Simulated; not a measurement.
WS2/WSe2 (van der Waals superlattice) (P3m1), computed twice by G0W0.

Symmetry: P3m1, No. 156, trigonal system. Conventional cell: a = 3.170 Å, b = 3.170 Å, c = 12.098 Å, α = 90.00°, β = 90.00°, γ = 120.00°. Nearest to W lie 6 S at 2.40 Å. Nearest to S lie 3 W at 2.40 Å. Nearest to W lie 6 Se at 2.50 Å. Se has 3 W at 2.50 Å nearest. Nearest to Se lie 3 W at 2.50 Å. Farther neighbours and most contacts between anions are not listed.

```xyz
6
Lattice="3.1705 0.0000 0.0000 -1.5852 2.7457 0.0000 0.0000 0.0000 12.0980" Properties=species:S:1:pos:R:3 pbc="T T T"
W     0.0000    1.8305    2.9743
S     1.5852    0.9152    4.5267
S     1.5852    0.9152    1.4219
W     1.5852    0.9152    9.0283
Se    0.0000    1.8305   10.7331
Se    0.0000    1.8305    7.3236
```

The structure was relaxed with PBEsol-D3(BJ). The runs that relaxed it are not among those shown. Spin-orbit coupling is left out unless a run names it.

The first (start PBEsol, 9×9×2 mesh, 439 empty bands, screening to 150 eV, PAW set soft_1 files; 1 × NVIDIA H100 80GB HBM3 (shared by 6 runs) with 3 threads of AMD EPYC 7R13 (Zen 3), shared host) gave, on its mesh: starting gap 0.81 eV, G0W0 gap 1.16 eV, RPA ε∞ (mean) 13.02, 100 s.

The second changes empty bands from 439 to 111 and screening cutoff (eV) from 150.0 to 60. What does it give?

It gave: starting gap 0.81 eV, G0W0 gap 1.06 eV, RPA ε∞ (mean) 13.39, 75 s. The G0W0 gap moves by −0.10 eV, +0.00 eV from the start and −0.10 eV from the correction. Σc changes by +0.55 eV at the valence top and +0.45 eV at the conduction bottom, and Σx − Vxc between them by +0.00 eV.

Limits: not at the basis limit; no spin-orbit coupling.

[Paths, hosts, dates, memory and timing lines, banners, echoed tables and standing remarks are left out of the program output.]

[Logs are printed without paths, hosts, clocks, repeated set-up lines and the standing remarks that a program may print on its own settings, such as how far it seeks lower states.]

[Runs of the session that timed out or met a known fault of the program may be left out.]

[Cells called generated may have been cut or substituted from an entry of the Crystallography Open Database or the Materials Project.]

[Hosts, paths, dates, database ids (printed as entryN), source tags and the programs' standing remarks are cut or masked in the printed files.]
